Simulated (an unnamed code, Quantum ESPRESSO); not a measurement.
**Ga1-xAlxN: band gap against composition**

How far does the gap depart from the straight line between the end members?

Calculated with Quantum ESPRESSO 7.5, PBEsol, GBRV 1.5 ultrasoft potentials, cutoff 680 eV, Fermi–Dirac smearing 0.02 eV, k-mesh 5×5×5, no spin polarisation, no spin-orbit coupling.

Each composition is one ordered cell of the wurtzite structure with 8 sites to fill (x is the share of Al on the Ga sites), chosen so that its near-neighbour pairs are as close to random as the cell allows, with cell and atoms relaxed. The cell at x = 0.125: a = 6.3483 Å, b = 6.3483 Å, c = 5.1658 Å, α = 90.00°, β = 90.00°, γ = 120.00°.

```
atom       x       y       z
  Ga  0.3325  0.1675  0.5001
  Ga  0.1673  0.8336  0.0006
  Ga  0.3325  0.6650  0.5001
  Ga  0.6664  0.3327  0.0006
  Ga  0.8350  0.1675  0.5001
  Ga  0.6664  0.8336  0.0006
  Ga  0.8333  0.6667  0.5005
  Al  0.1667  0.3333  0.0010
   N  0.3299  0.1701  0.1211
   N  0.1667  0.3333  0.6332
   N  0.3299  0.6597  0.1211
   N  0.1673  0.8336  0.6226
   N  0.8403  0.1701  0.1211
   N  0.6664  0.3327  0.6226
   N  0.8333  0.6667  0.1233
   N  0.6664  0.8336  0.6226
```

```csv
x,formula,space group,gap (eV)
0,GaN,P6_3mc,1.891
0.125,AlGa7N8,P3m1,2.147
0.25,AlGa3N4,Cmc2_1,2.403
0.5,AlGaN2,Cc,2.939
0.625,Al5Ga3N8,Cm,3.187
0.75,Al3GaN4,Cmc2_1,3.484
0.875,Al7GaN8,P3m1,3.757
1,AlN,P6_3mc,4.079
```

**Question.** Fit the trend and give the value at x = 0.375, a row left out above.

The law is y = (1 − x) y0 + x y1 − b x(1 − x). With w = x(1 − x) and δ the distance of each inner row from the straight line, b = −Σδw/Σw².

| x | w | δ |
| --- | --- | --- |
| 0.125 | 0.1094 | −0.018 |
| 0.25 | 0.1875 | −0.035 |
| 0.5 | 0.2500 | −0.046 |
| 0.625 | 0.2344 | −0.071 |
| 0.75 | 0.1875 | −0.048 |
| 0.875 | 0.1094 | −0.048 |

Σδw = −0.05104 and Σw² = 0.2117, so b = 0.241 eV. At x = 0.375 the law gives 2.655 eV. The run itself gives 2.636 eV, so the estimate misses by 0.019 eV; the fitted rows themselves lie up to 0.022 eV off the law.

One small ordered cell stands for each composition, so a random alloy may differ, and zone-edge valleys can fold onto Γ in it. Semilocal functionals give gaps that are too small, and the error differs from valley to valley, so the order of close valleys can be wrong too.

The same fit over all rows at other levels or in other programs gives b = 0.255 eV with PBEsol (unnamed code) and 0.412 eV with r2SCAN (unnamed code).

Measured cost of this study's runs, whether or not they are used above (16 atoms, k-mesh 5×5×5), on shared hosts:

| program | run | level | formula | cutoff | hardware | runs | wall time |
| --- | --- | --- | --- | --- | --- | --- | --- |
| unnamed code | cell relaxation and bands | PBEsol | various | 600 eV | 4 threads of Arm Neoverse V1 | 4 | 71 s to 2.9 min each |
| unnamed code | cell relaxation and bands | PBEsol | AlGa3N4 | 600 eV | 4 threads of AMD EPYC 7B13 (Zen 3) | 1 | 99 s |
| unnamed code | cell relaxation and bands | PBEsol | AlGaN2 | 600 eV | 4 threads of Intel Xeon Platinum 8581C at 2.10GHz (Emerald Rapids) | 1 | 67 s |
| unnamed code | cell relaxation and bands | PBEsol | Al5Ga3N8 | 600 eV | 4 threads of AMD EPYC 9B14 (Zen 4) | 1 | 69 s |
| unnamed code | cell relaxation and bands | PBEsol | Al7GaN8; AlN | 600 eV | 4 threads of Arm Neoverse V2 | 2 | 24 to 44 s each |
| unnamed code | cell relaxation and bands | r2SCAN | various | 600 eV | 4 threads of Arm Neoverse V1 | 4 | 51 s to 3.4 min each |
| unnamed code | cell relaxation and bands | r2SCAN | various | 600 eV | 4 threads of Arm Neoverse V2 | 5 | 68 s to 3.7 min each |

[Logs are printed without paths, hosts, clocks, repeated set-up lines and the standing remarks that a program may print on its own settings, such as how far it seeks lower states.]
